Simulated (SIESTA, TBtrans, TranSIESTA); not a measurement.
# Transport through two Mo(100) faces with their outer planes 2.6 Å apart, first of a series

How does the conductance change along a series of junctions, the first being two Mo(100) faces with their outer planes 2.6 Å apart? The current runs along the third cell vector; the first and last atoms are layers of the leads.

Program: SIESTA 5.4.2, TranSIESTA 5.4.2 and TBtrans 5.4.2. Level of theory: PBE, numerical atomic orbitals (SZP), PseudoDojo norm-conserving files converted to PSML; Green functions with half-infinite leads, in the first sound run; inputs show where later runs differ. Results are calculated unless marked as measured.

**1. Set-up**

The cell holds 12 atoms: 12 Mo. Its edges and angles: a = 3.160 Å, b = 3.160 Å, c = 19.980 Å, α = 90.0°, β = 90.0°, γ = 90.0°. Regions: left electrode layer, 4 atoms (4 Mo); scattering region, 4 atoms (4 Mo); right electrode layer, 4 atoms (4 Mo). The structure's axis is c.

Coordinates:

```cif
data_structure
_symmetry_space_group_name_H-M 'P 1'
_symmetry_Int_Tables_number 1
_cell_length_a 3.1600
_cell_length_b 3.1600
_cell_length_c 19.9800
_cell_angle_alpha 90.000
_cell_angle_beta 90.000
_cell_angle_gamma 90.000
_cell_volume 199.51
loop_
_atom_site_label
_atom_site_type_symbol
_atom_site_fract_x
_atom_site_fract_y
_atom_site_fract_z
_atom_site_occupancy
Mo1 Mo 0.00000 0.00000 0.03954 1
Mo2 Mo 0.50000 0.50000 0.11862 1
Mo3 Mo 0.00000 0.00000 0.19770 1
Mo4 Mo 0.50000 0.50000 0.27678 1
Mo5 Mo 0.00000 0.00000 0.35586 1
Mo6 Mo 0.50000 0.50000 0.43493 1
Mo7 Mo 0.00000 0.00000 0.56507 1
Mo8 Mo 0.50000 0.50000 0.64414 1
Mo9 Mo 0.00000 0.00000 0.72322 1
Mo10 Mo 0.50000 0.50000 0.80230 1
Mo11 Mo 0.00000 0.00000 0.88138 1
Mo12 Mo 0.50000 0.50000 0.96046 1
```

**2. One principal layer of the lead**

The half-infinite leads enter through self-energies, which come from the Hamiltonian of one bulk principal layer. This run also gives the lead's Fermi level, to which the junction is matched.

Input file ELEC.fdf:

```
SystemLabel ELEC
NumberOfAtoms 4
NumberOfSpecies 1
%block ChemicalSpeciesLabel
  1 42 Mo
%endblock ChemicalSpeciesLabel
LatticeConstant 1.0 Ang
%block LatticeVectors
  3.160000 0.000000 0.000000
  0.000000 3.160000 0.000000
  0.000000 0.000000 6.320000
%endblock LatticeVectors
AtomicCoordinatesFormat Ang
%block AtomicCoordinatesAndAtomicSpecies
  0.000000 0.000000 0.790000 1
  1.580000 1.580000 2.370000 1
  0.000000 0.000000 3.950000 1
  1.580000 1.580000 5.530000 1
%endblock AtomicCoordinatesAndAtomicSpecies
XC.Functional GGA
XC.Authors PBE
PAO.BasisSize SZP
PAO.EnergyShift 0.01 Ry
PAO.SplitNorm 0.15
Mesh.Cutoff 300 Ry
ElectronicTemperature 300 K
Spin non-polarized
MaxSCFIterations 200
SCF.MustConverge true
SCF.DM.Tolerance 0.0001
SCF.H.Tolerance 0.001 eV
SCF.Mixer.Method Pulay
SCF.Mixer.Weight 0.05
SCF.Mixer.History 10
WriteMullikenPop 1
%block kgrid.MonkhorstPack
  8 0 0 0.0
  0 8 0 0.0
  0 0 16 0.0
%endblock kgrid.MonkhorstPack
Diag.ParallelOverK true
TS.HS.Save true
TS.DE.Save true
```

Run with:

```
> OMP_NUM_THREADS=1 mpirun -n 4 siesta ELEC.fdf > s0.lead.out
```

Log:

```text
[set-up: chosen lines alone; mixer, timer, moment and ruler lines and repeats of a warning are left out throughout]
                           *  WELCOME TO SIESTA  *
reinit: Reading from file ELEC.fdf
reinit: System Label: ELEC
Semicore shell(s) with  8 electrons included in the valence for Mo
%block PAO.Basis                 # Define Basis set
# WARNING: This information might be incomplete!
Mo                    5                    # Species label, number of l-shells
 n=4   0   1                         # n, l, Nzeta
   2.931
   1.000
 n=5   0   1                         # n, l, Nzeta
   7.780
   1.000
 n=4   1   1                         # n, l, Nzeta
   3.346
   1.000
 n=5   1   1                         # n, l, Nzeta
   7.780
   1.000
 n=4   2   1                         # n, l, Nzeta
   5.681
   1.000
%endblock PAO.Basis
siesta: System type = bulk
initatomlists: Number of atoms, orbitals, and projectors:      4    52    72
redata: Spin configuration                          = none
redata: Mesh Cutoff                                 =   300.0000 Ry
redata: Max. number of SCF Iter                     =      200
Total number of electrons:    56.000000
siesta: k-grid: Number of k-points = 552
Attempting to read DM from file... Failed...
InitMesh: MESH = 36 x 36 x 72 = 93312
InitMesh: Mesh cutoff (required, used) =   300.000   358.701 Ry
[...]
iscf     Eharris(eV)        E_KS(eV)     FreeEng(eV)     dDmax    Ef(eV) dHmax(eV)
   scf:    1    -7622.793009    -7643.220200    -7643.225388  0.489758 -1.739717  5.415611
   scf:    2    -7643.776224    -7643.499543    -7643.504754  0.021389 -1.863753  5.048302
   scf:    3    -7646.820496    -7645.512322    -7645.518805  0.259410 -3.453815  0.261135
   scf:    4    -7645.330957    -7645.442350    -7645.450593  0.054955 -3.098736  0.965065
   scf:    5    -7645.559433    -7645.504652    -7645.511897  0.023420 -3.261132  0.429904
   scf:    6    -7645.531029    -7645.520166    -7645.526709  0.019283 -3.399554  0.004260
   scf:    7    -7645.520165    -7645.520166    -7645.526711  0.000113 -3.398687  0.001691
   scf:    8    -7645.520165    -7645.520165    -7645.526711  0.000045 -3.398330  0.000640
SCF Convergence by DM+H criterion
max |DM_out - DM_in|         :     0.0000446539
max |H_out - H_in|      (eV) :     0.0006397804
SCF cycle converged after 8 iterations
[...]
siesta: E_KS(eV) =            -7645.5202
[...]
Max    0.000000    constrained
[...]
siesta: Final energy (eV):
siesta:  Band Struct. =   -1597.482496
siesta:       Kinetic =    2413.613984
siesta:       Hartree =     966.746283
siesta:         Edftu =       0.000000
siesta:       Eso     =       0.000000
siesta:    Ext. field =       0.000000
siesta:         Exch. =   -1033.796579
siesta:         Corr. =     -86.325332
siesta:     Bulk bias =       0.000000
siesta:   Exch.-corr. =   -1120.121911
siesta:  Ion-electron =   -4782.543359
siesta:       Ion-ion =   -5123.215161
siesta:       Ekinion =       0.000000
siesta: D3 dispersion =       0.000000
siesta:         Total =   -7645.520165
siesta:         Fermi =      -3.398330
[...]
WARNING: BASIS_ENTHALPY and BASIS_HARRIS_ENTHALPY files are deprecated. They will be removed in future releases.
[...]
Mulliken Atomic Populations:
Atom #   charge [q] valence [e]  Species
     1    -0.000000   14.000000  Mo
     2     0.000000   14.000000  Mo
     3    -0.000000   14.000000  Mo
     4     0.000000   14.000000  Mo
--------------------
 Total    -0.000000
[...]
Job completed
Job completed
```

Elapsed: 16 s, on 4 MPI ranks of Intel Xeon at 2.70GHz, shared host; peak memory 0.73 GiB.

This step gave:

```yaml
free_energy: -7645.5267 eV
fermi_energy: -3.398 eV
orbitals: 52
largest_coupling_past_the_next_principal_layer: 4.31e-7 eV
```

SIESTA lists orbital radii in bohr. The longest on the lead's atoms, 7.78 bohr, is 4.12 Å, so two such orbitals overlap up to 8.23 Å; the nearest atoms of layers two apart are 8.21 Å apart. The projectors of the pseudopotentials let the Hamiltonian reach a little farther than the overlap.

The open system couples each principal layer to its neighbours alone. The stored Hamiltonian's elements past the next layer are 4.3e-7 eV at most, small enough to leave out.

**3. Self-consistent junction, 0 V, case gap 2.6 Å**

This step: PBE, numerical atomic orbitals (SZP), PseudoDojo norm-conserving files converted to PSML; open system by non-equilibrium Green functions (TranSIESTA 5.4.2).

The scattering region is made self-consistent with the leads attached; the density comes from a contour in the complex plane, and the charge is free to flow in or out.

Input file DEV.fdf:

```
SystemLabel DEV
NumberOfAtoms 12
NumberOfSpecies 1
%block ChemicalSpeciesLabel
  1 42 Mo
%endblock ChemicalSpeciesLabel
LatticeConstant 1.0 Ang
%block LatticeVectors
  3.160000 0.000000 0.000000
  0.000000 3.160000 0.000000
  0.000000 0.000000 19.980000
%endblock LatticeVectors
AtomicCoordinatesFormat Ang
%block AtomicCoordinatesAndAtomicSpecies
  0.000000 0.000000 0.790000 1
  1.580000 1.580000 2.370000 1
  0.000000 0.000000 3.950000 1
  1.580000 1.580000 5.530000 1
  0.000000 0.000000 7.110000 1
  1.580000 1.580000 8.690000 1
  0.000000 0.000000 11.290000 1
  1.580000 1.580000 12.870000 1
  0.000000 0.000000 14.450000 1
  1.580000 1.580000 16.030000 1
  0.000000 0.000000 17.610000 1
  1.580000 1.580000 19.190000 1
%endblock AtomicCoordinatesAndAtomicSpecies
XC.Functional GGA
XC.Authors PBE
PAO.BasisSize SZP
PAO.EnergyShift 0.01 Ry
PAO.SplitNorm 0.15
Mesh.Cutoff 300 Ry
ElectronicTemperature 300 K
Spin non-polarized
MaxSCFIterations 200
SCF.MustConverge true
SCF.DM.Tolerance 0.002
SCF.H.Tolerance 0.03 eV
TS.SCF.DM.Tolerance 0.0001
TS.SCF.H.Tolerance 2.205e-04 Ry
SCF.Mixer.Method Pulay
SCF.Mixer.Weight 0.05
SCF.Mixer.History 10
WriteMullikenPop 1
%block kgrid.MonkhorstPack
  8 0 0 0.0
  0 8 0 0.0
  0 0 3 0.0
%endblock kgrid.MonkhorstPack
%block TS.Elecs
  Left
  Right
%endblock TS.Elecs
%block TS.Elec.Left
  HS ELEC.TSHS
  DM-init bulk
  chemical-potential Left
  semi-inf-direction -A3
  electrode-position 1
  bulk true
  Eta 0.0001 eV
  Out-of-core true
  tbt.Out-of-core false
%endblock TS.Elec.Left
%block TS.Elec.Right
  HS ELEC.TSHS
  DM-init bulk
  chemical-potential Right
  semi-inf-direction +A3
  electrode-position end -1
  bulk true
  Eta 0.0001 eV
  Out-of-core true
  tbt.Out-of-core false
%endblock TS.Elec.Right
%block TS.ChemPots
  Left
  Right
%endblock TS.ChemPots
%block TS.ChemPot.Left
  mu V/2
  contour.eq
    begin
      C-Left
      T-Left
    end
%endblock TS.ChemPot.Left
%block TS.Contour.C-Left
  part circle
  from -80.0 eV + V/2 to -10 kT + V/2
  points 40
  method g-legendre
%endblock TS.Contour.C-Left
%block TS.Contour.T-Left
  part tail
  from prev to inf
  points 10
  method g-fermi
%endblock TS.Contour.T-Left
%block TS.ChemPot.Right
  mu -V/2
  contour.eq
    begin
      C-Right
      T-Right
    end
%endblock TS.ChemPot.Right
%block TS.Contour.C-Right
  part circle
  from -80.0 eV - V/2 to -10 kT - V/2
  points 40
  method g-legendre
%endblock TS.Contour.C-Right
%block TS.Contour.T-Right
  part tail
  from prev to inf
  points 10
  method g-fermi
%endblock TS.Contour.T-Right
TS.Elecs.Neglect.Principal true
TS.Contours.Eq.Pole 2.5 eV
%block TS.Contours.nEq
  neq
%endblock TS.Contours.nEq
%block TS.Contour.nEq.neq
  part line
  from -|V|/2 - 5 kT to |V|/2 + 5 kT
  delta 0.02 eV
  method mid-rule
%endblock TS.Contour.nEq.neq
Diag.ParallelOverK true
SaveElectrostaticPotential true
DM.UseSaveDM true
SolutionMethod transiesta
TS.Voltage 0 eV
TS.SCF.dQ.Converge false
TS.Contours.nEq.Eta 0.005 eV
```

Run with:

```
> OMP_NUM_THREADS=1 mpirun -n 4 siesta DEV.fdf > s0.scf0.out
```

Log:

```text
[set-up: chosen lines alone; mixer, timer, moment and ruler lines and repeats of a warning are left out throughout]
                           *  WELCOME TO SIESTA  *
reinit: Reading from file DEV.fdf
reinit: System Label: DEV
Semicore shell(s) with  8 electrons included in the valence for Mo
# WARNING: This information might be incomplete!
siesta: System type = bulk
initatomlists: Number of atoms, orbitals, and projectors:     12   156   216
redata: Spin configuration                          = none
redata: Mesh Cutoff                                 =   300.0000 Ry
redata: Max. number of SCF Iter                     =      200
Total number of electrons:   168.000000
siesta: k-grid: Number of k-points = 110
Electrode: Left has very few k-points in the semi-infinite direction, at least 20 is recommended.
ts: Voltage                                         =    0.0000 Volts
ts: Electronic temperature                          =  300.000000 K
ts: Solution method                                 =    BTD
ts:           >> Electrodes <<
ts: >> Left
ts:   Semi-infinite direction for electrode         = negative wrt. E3
ts:   Chemical shift                                =    0.000000 eV
ts:   Electronic temperature                        =  300.000000 K
ts:   Bulk H, S in electrode region                 =    T
ts: >> Right
ts:   Semi-infinite direction for electrode         = positive wrt. E3
ts:   Chemical shift                                =    0.000000 eV
ts:   Electronic temperature                        =  300.000000 K
ts:   Bulk H, S in electrode region                 =    T
ts:            >> Residual contour <<
ts:    Number of poles                              =   16
ts:          >> Equilibrium contour <<
 Left principal cell is extending out with 64 elements:
    Atom 4 connects with atom 1
    Orbital 46 connects with orbital 7
    Hamiltonian value: |H(46,5103)|@R=2 =  0.431E-06 eV
    Overlap          :  S(46,5103)|@R=2 = -0.528E-11
 Right principal cell is extending out with 64 elements:
    Atom 1 connects with atom 4
    Orbital 7 connects with orbital 46
    Hamiltonian value: |H(7,7690)|@R=-2 =  0.431E-06 eV
    Overlap          :  S(7,7690)|@R=-2 = -0.528E-11
Attempting to read DM, EDM from TSDE file... Failed...
Attempting to read DM from file... Failed...
transiesta: Initialization run using siesta
InitMesh: MESH = 36 x 36 x 216 = 279936
InitMesh: Mesh cutoff (required, used) =   300.000   323.012 Ry
[...]
iscf     Eharris(eV)        E_KS(eV)     FreeEng(eV)     dDmax    Ef(eV) dHmax(eV)
   scf:    1   -22861.666740   -22923.456565   -22923.473581  0.503224 -1.934329 16.601798
   scf:    2   -22876.420012   -22913.410933   -22913.427474  0.074702 -1.569903 50.505966
   scf:    3   -22930.701796   -22927.141076   -22927.157954  0.057205 -1.887801 12.569018
   scf:    4   -22933.770526   -22930.601959   -22930.616441  0.071597 -2.296464  8.751253
   scf:    5   -22935.344466   -22933.727298   -22933.749230  0.145716 -3.364748  5.835098
   scf:    6   -22929.105348   -22932.963809   -22932.984796  0.071488 -3.504752 12.337376
   scf:    7   -22912.340077   -22928.726926   -22928.749229  0.092502 -3.484713 25.148007
   scf:    8   -22934.975462   -22933.724262   -22933.751320  0.026135 -3.641666  4.754513
   scf:    9   -22931.570451   -22933.728943   -22933.752138  0.069480 -3.634725  9.059911
   scf:   10   -22934.691286   -22934.410181   -22934.433744  0.022152 -3.631989  2.629407
   scf:   11   -22934.353639   -22934.442828   -22934.465950  0.010134 -3.607788  1.461486
   scf:   12   -22934.344526   -22934.436367   -22934.459965  0.012247 -3.639668  1.922771
   scf:   13   -22934.449862   -22934.461735   -22934.484988  0.006628 -3.620950  0.362176
   scf:   14   -22934.462730   -22934.462399   -22934.485620  0.000453 -3.623282  0.180364
   scf:   15   -22934.461889   -22934.462799   -22934.486134  0.002022 -3.629150  0.174361
   scf:   16   -22934.458275   -22934.461848   -22934.485158  0.001357 -3.628271  0.397692
   scf:   17   -22934.463234   -22934.463064   -22934.486394  0.000886 -3.629552  0.035192
   scf:   18   -22934.463070   -22934.463070   -22934.486401  0.000062 -3.630017  0.009792
SCF Convergence by DM+H criterion
max |DM_out - DM_in|         :     0.0000621115
max |H_out - H_in|      (eV) :     0.0097920503
SCF cycle converged after 18 iterations
[...]
*  WELCOME TO TRANSIESTA  *
[...]
transiesta: Initializing bulk DM in electrodes.
[...]
transiesta: Charge distribution, target =    168.00000
Total charge                  [Q]  :    168.03776
Device                        [D]  :     55.00430
Left                          [E1] :    54.92094
Left                 / device [C1] :     1.05626
Right                         [E2] :    54.92094
Right                / device [C2] :     1.05626
Other                         [O]  :      1.07906
Excess charge                [dQ]  :  3.77643E-02
ts-q:         D        E1        C1        E2        C2         dQ
ts-q:    55.036    54.921     0.658    54.921     0.657 -0.728E+00
[...]
iscf     Eharris(eV)        E_KS(eV)     FreeEng(eV)     dDmax    Ef(eV) dHmax(eV)
ts-scf:    1   -29560.758914   -29580.173494   -29580.173494  0.055452 -3.630017 10.074077
ts-q:    57.113    54.921     1.637    54.921     1.637  0.331E+01
ts-scf:    2   -29479.359173   -29613.431394   -29613.431394  0.185027 -3.630017 56.656868
ts-q:    55.012    54.921     1.372    54.921     1.372  0.676E+00
[... further lines left out ...]
ts-q:    55.021    54.921     1.062    54.921     1.062  0.661E-01
ts-scf:    7   -29601.270050   -29595.346464   -29595.346464  0.018497 -3.630017  1.003356
ts-q:    55.020    54.921     0.976    54.921     0.976 -0.108E+00
ts-scf:    8   -29586.575389   -29591.078271   -29591.078271  0.007405 -3.630017  1.348263
ts-q:    55.007    54.921     1.049    54.921     1.047  0.245E-01
ts-scf:    9   -29597.277167   -29594.201018   -29594.201018  0.007802 -3.630017  0.331979
ts-q:    55.018    54.921     1.078    54.921     1.079  0.959E-01
ts-scf:   10   -29596.081601   -29595.170141   -29595.170141  0.004358 -3.630017  1.304295
ts-q:    55.019    54.921     1.048    54.921     1.050  0.381E-01
ts-scf:   11   -29592.752201   -29593.958424   -29593.958424  0.003876 -3.630017  0.613544
ts-q:    55.011    54.921     1.028    54.921     1.027 -0.135E-01
ts-scf:   12   -29592.567555   -29593.271838   -29593.271838  0.003019 -3.630017  0.183643
ts-q:    55.013    54.921     1.033    54.921     1.034  0.407E-03
ts-scf:   13   -29593.550784   -29593.410811   -29593.410811  0.000944 -3.630017  0.037857
ts-q:    55.011    54.921     1.042    54.921     1.042  0.159E-01
ts-scf:   14   -29594.184083   -29593.797823   -29593.797823  0.000797 -3.630017  0.219980
ts-q:    55.011    54.921     1.034    54.921     1.034 -0.431E-03
ts-scf:   15   -29593.103071   -29593.451704   -29593.451704  0.000938 -3.630017  0.001932
ts-q:    55.011    54.921     1.033    54.921     1.033 -0.130E-02
ts-scf:   16   -29593.423029   -29593.437421   -29593.437421  0.000053 -3.630017  0.010696
ts-q:    55.011    54.921     1.034    54.921     1.034 -0.803E-03
ts-scf:   17   -29593.470614   -29593.453988   -29593.453988  0.000076 -3.630017  0.004588
ts-q:    55.011    54.921     1.034    54.921     1.034 -0.514E-03
ts-scf:   18   -29593.468160   -29593.461057   -29593.461057  0.000018 -3.630017  0.000612
SCF Convergence by DM+H criterion
max |DM_out - DM_in|         :     0.0000183650
max |H_out - H_in|      (eV) :     0.0006118113
     Q(TS) - Q(dev)          :    -0.0005143286
SCF cycle converged after 18 iterations
[...]
siesta: E_KS(eV) =           -22934.2353
[...]
Max    1.457843    constrained
[...]
Max    1.457843    constrained
[...]
transiesta: Charge distribution, target =    168.00000
Total charge                  [Q]  :    167.99949
Device                        [D]  :     55.01122
Left                          [E1] :    54.92094
Left                 / device [C1] :     1.03367
Right                         [E2] :    54.92094
Right                / device [C2] :     1.03366
Other                         [O]  :      1.07906
Excess charge                [dQ]  : -5.14329E-04
[...]
siesta: Final energy (eV):
siesta:  Band Struct. =   -4812.417931
siesta:       Kinetic =    7227.906908
siesta:       Hartree =    4011.626302
siesta:         Edftu =       0.000000
siesta:       Eso     =       0.000000
siesta:    Ext. field =       0.000000
siesta:         Exch. =   -3096.251749
siesta:         Corr. =    -257.794165
siesta:     Bulk bias =       0.000000
siesta:   Exch.-corr. =   -3354.045914
siesta:  Ion-electron =  -16585.886180
siesta:       Ion-ion =  -14233.836431
siesta:       Ekinion =       0.000000
siesta: D3 dispersion =       0.000000
siesta:         Total =  -22934.235316
ts:         E-dN  =       0.000000
ts:     Band Stru =   -1591.683836
ts:       Kinetic =    2418.537069
ts:      Ion-elec =  -18435.742083
ts:         Total =  -29593.461057
siesta:         Fermi =      -3.630017
siesta: Atomic forces (eV/Ang):
siesta:      1    0.000000   -0.000000    0.000562
siesta:      2   -0.000000   -0.000000   -0.055147
siesta:      3   -0.000000    0.000000    0.104212
siesta:      4    0.000000   -0.000000   -0.129152
siesta:      5   -0.000000   -0.000000    0.982575
siesta:      6    0.000000   -0.000000    1.457811
siesta:      7    0.000000   -0.000000   -1.457843
siesta:      8   -0.000000   -0.000000   -0.982700
siesta:      9    0.000000   -0.000000    0.129133
siesta:     10   -0.000000    0.000000   -0.104121
siesta:     11    0.000000   -0.000000    0.055187
siesta:     12    0.000000   -0.000000   -0.000518
siesta: ----------------------------------------
siesta:    Tot   -0.000000    0.000000    0.000000
[...]
WARNING: BASIS_ENTHALPY and BASIS_HARRIS_ENTHALPY files are deprecated. They will be removed in future releases.
[...]
Mulliken Atomic Populations:
Atom #   charge [q] valence [e]  Species
     1     0.000002   13.999998  Mo
     2     0.001325   13.998675  Mo
     3     0.005094   13.994906  Mo
     4     0.016273   13.983727  Mo
     5     0.036235   13.963765  Mo
     6    -0.058678   14.058678  Mo
     7    -0.058674   14.058674  Mo
     8     0.036237   13.963763  Mo
     9     0.016276   13.983724  Mo
    10     0.005096   13.994904  Mo
    11     0.001325   13.998675  Mo
    12     0.000002   13.999998  Mo
--------------------
 Total     0.000514
[...]
Job completed
Job completed
```

Run time: 1.8 min. Hardware: 4 MPI ranks; peak memory 0.9 GiB.

This step gave:

- orbitals: 156
- excess charge of the open region: -5.14e-4 e

The open region is not held to a fixed charge; it ends 5.1e-4 electron under neutrality, which is small. The largest force on an atom between the electrode layers and over 3 Å from them is 1.5 eV/Å, so this geometry lies well off its minimum at this level.

[end of part 1 of 3]

[Logs are printed without paths, hosts, clocks, repeated set-up lines and the standing remarks that a program may print on its own settings, such as how far it seeks lower states.]

[Hosts, paths, dates, database ids (printed as entryN), source tags and the programs' standing remarks are cut or masked in the printed files.]

[The hand estimate by Mott's formula is printed only where it lies within 25 % of the full integral.]
